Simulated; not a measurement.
# Simulated STM of Au(331), part 2 of 2

Aim: Tersoff-Hamann images and vacuum spectra of Au(331).

Plane-wave DFT, PBE, built-in PAW (the session's first sound run).

So far, work function, upper face (eV): step 2 (relaxation) 5.04.

**3. Band densities for the images (continued)**

Band density in the cb plane at fractional x = 0.105, with atoms of Au within 0.2 Å of it.

Ten steps, logarithmic in the rise over the least value, from '0' (0.00 Å⁻³) to '9' (0.12 Å⁻³), each cell a mean:
```
12356776544554443445554444455554321100000000
11234555445665443445554444444444321000000000
01123444445665444445554456655443221000000000
00112334445665444444444567765443221000000000
00012234445555455554444567865443321100000000
00012344554444456655444467765444432110000000
00112345555444456655444455554556553210000000
00123455665443445554444444444677764321000000
00123455665433444444456654335788775421000000
01123445555434444444678876336898776421000000
01234444444445665445789987436898876421000000
12345554433467787645799987434677765321000000
12456666533578999744688876433455654311000000
13567888743579999754566654334445443210000000
23578899863478887644444443445554432110000000
23568799853356665544444433455554432100000000
13467887643444444444444433455554321100000000
```
Columns run along c (16.0 Å, from fractional 0.24 to 0.87 of the cell), rows up along b (6.5 Å). Atoms in or near the plane, at fractional coordinates: Au at (0.33, 0.11), Au at (0.45, 0.21), Au at (0.56, 0.34).

By hand: a state at energy E under a flat barrier decays with κ = 0.512 √(barrier in eV) Å⁻¹. For the window at +0.05 V the mean barrier is 5.05 − (+0.03) = 5.03 eV, so κ = 1.15 Å⁻¹ for states at the zone centre; the fit gives 1.23 Å⁻¹. It is larger, as for states with momentum along the surface, which decay faster.

Over the biases and setpoints the corrugation runs from 0.43 to 1.1 Å.

**4. A changed input**

A run with a changed input: it repeats the earlier run that gave the images with kpoints.mp_grid.grid from [22, 10, 1] to [5, 3, 1]; its output block differs too.

input.yaml reads:

```yaml
crystal:
  lattice:
    - [2.88499567, -1.1e-09, 0.0]
    - [-1.4424978325, 6.2877022806, 0.0]
    - [0.0, 0.0, 25.4241457477]
  atoms:
    - { symbol: Au, position: [0.05263158, 0.10526316, 0.3343278506] }
    - { symbol: Au, position: [0.736842105, 0.47368421, 0.3711438838] }
    - { symbol: Au, position: [0.42105263, 0.84210526, 0.407959917] }
    - { symbol: Au, position: [0.1046207856, 0.2101330061, 0.4509814758] }
    - { symbol: Au, position: [0.7953894419, 0.5933978688, 0.4864355704] }
    - { symbol: Au, position: [0.4767624061, 0.9576175392, 0.5287918661] }
    - { symbol: Au, position: [0.1673880194, 0.3404003749, 0.5628198419] }
    - { symbol: Au, position: [0.8521687298, 0.7113589784, 0.6089623493] }
    - { symbol: Au, position: [0.530141009, 0.0679731848, 0.6454035935] }
    - { symbol: Au, position: [0.2105292458, 0.4294080527, 0.6757426075] }
kpoints:
  mp_grid: { grid: [5, 3, 1] }
hamiltonian:
  xc: pbe
scf:
  occupations: { method: fermi_dirac, width: 0.05 }
  convergence: { dr2_threshold: 1.0e-09 }
  n_extra_bands: 22
efield:
  axis: 3
  dipole_correction: true
  ramp_position: 0.97
  ramp_width: 0.06
output:
  band_densities: [{ e_range: [-0.4, 0] }, { e_range: [0, 0.4] }]
  write_potential: true
  write_density: true
  volumetric_format: npy
```

Started as:

```bash
$ dft run input.yaml --threads 4 --pin off --max-ram 6144MiB --backend cpu --events-out ev --progress --plain --runs-dir out
```

It took 24 s on 4 threads of Arm Neoverse V1, shared host; peak memory 1.3 GiB.

```tsv
quantity	this run	earlier run	difference
work function, upper face (eV)	5.172	5.054	0.12
dipole along the normal (e·Å)	-0.001123	-4.90e-5	-0.0011
decay constant at -0.4 V (Å⁻¹)	1.259	1.250	0.0081
corrugation at -0.4 V, setpoint from 3 Å (Å)	0.8391	0.8026	0.036
decay constant at +0.4 V (Å⁻¹)	1.128	1.217	-0.089
corrugation at +0.4 V, setpoint from 3 Å (Å)	0.8351	0.8802	-0.045
```

What moves beyond 0.01 in its unit (for the dipole 0.5 % and 5e-5 e·Å, for corrugations under 0.1 Å a tenth of their size): dipole along the normal (-0.00107 e·Å), work function, upper face (+0.118 eV), decay constant at +0.4 V (-0.089 Å⁻¹), corrugation at +0.4 V, setpoint from 3 Å (-0.0451 Å) and corrugation at -0.4 V, setpoint from 3 Å (+0.0365 Å).

The change shows in the results, which are not taken further.

**5. Varying the input**

An input spoilt on purpose, to show how the run answers: it repeats the earlier run that gave the images with efield.amplitude to 0 and efield.dipole_correction from true to false, and scf.max_iter set to 100; its output block differs too.

Edit input.yaml of step 4 so:

```diff
@@ -17,3 +17,3 @@
 kpoints:
-  mp_grid: { grid: [5, 3, 1] }
+  mp_grid: { grid: [22, 10, 1] }
 hamiltonian:
@@ -24,7 +24,9 @@
   n_extra_bands: 22
+  max_iter: 100
 efield:
   axis: 3
-  dipole_correction: true
+  dipole_correction: false
   ramp_position: 0.97
   ramp_width: 0.06
+  amplitude: 0
 output:
```

Run time: 0.02 s. Hardware: 4 threads; peak memory 0.031 GiB.

The program refused the input before any cycle.

The program's message: “Error: invalid value for `efield.amplitude`: is zero with dipole_correction: false — the section would apply nothing; set a non-zero amplitude, enable dipole_correction, or remove the block”

The fault put into the input: a field block that applies nothing.

**6. Summary of results**

* work function: 5.05 eV
* filled states, sample bias -0.05 V, setpoint the mean density at 3 Å: corrugation 0.88 Å, highest over Au
* filled states, sample bias -0.05 V, setpoint the mean density at 4.5 Å: corrugation 0.57 Å, highest over Au
* filled states, sample bias -0.4 V, setpoint the mean density at 3 Å: corrugation 0.80 Å, highest over Au
* filled states, sample bias -0.4 V, setpoint the mean density at 4.5 Å: corrugation 0.52 Å, highest over Au
* filled states, sample bias -1.2 V, setpoint the mean density at 3 Å: corrugation 0.84 Å, highest over Au
* filled states, sample bias -1.2 V, setpoint the mean density at 4.5 Å: corrugation 0.52 Å, highest over Au
* empty states, sample bias +0.05 V, setpoint the mean density at 3 Å: corrugation 0.71 Å, highest over Au
* empty states, sample bias +0.05 V, setpoint the mean density at 4.5 Å: corrugation 0.43 Å, highest over Au
* empty states, sample bias +0.4 V, setpoint the mean density at 3 Å: corrugation 0.88 Å, highest over Au
* empty states, sample bias +0.4 V, setpoint the mean density at 4.5 Å: corrugation 0.58 Å, highest over Au
* empty states, sample bias +1.2 V, setpoint the mean density at 3 Å: corrugation 1.1 Å, highest over Au
* empty states, sample bias +1.2 V, setpoint the mean density at 4.5 Å: corrugation 0.69 Å, highest over Au

What this shows: The bright spots lie over Au in the filled states and over Au in the empty states, with corrugations from 0.43 to 1.1 Å. Between 3 and 5 Å the density falls as exp(−2κz) with κ from 1.11 to 1.26 Å⁻¹, so the current drops by a factor of 9.1 to 13 per ångström. On this stepped face the corrugation is mostly the profile of the step. Windows of 0.1 eV or less hold few states of the mesh, so their images are sensitive to sampling. The Tersoff-Hamann model takes an s-wave tip and leaves out forces between tip and sample. The in-plane cell was held at the value typed in, not relaxed. Spin-orbit coupling is left out, which matters for the bands of elements this heavy.

[Logs are printed without paths, hosts, clocks, repeated set-up lines and the standing remarks that a program may print on its own settings, such as how far it seeks lower states.]

[Hosts, paths, dates, database ids (printed as entryN), source tags and the programs' standing remarks are cut or masked in the printed files.]
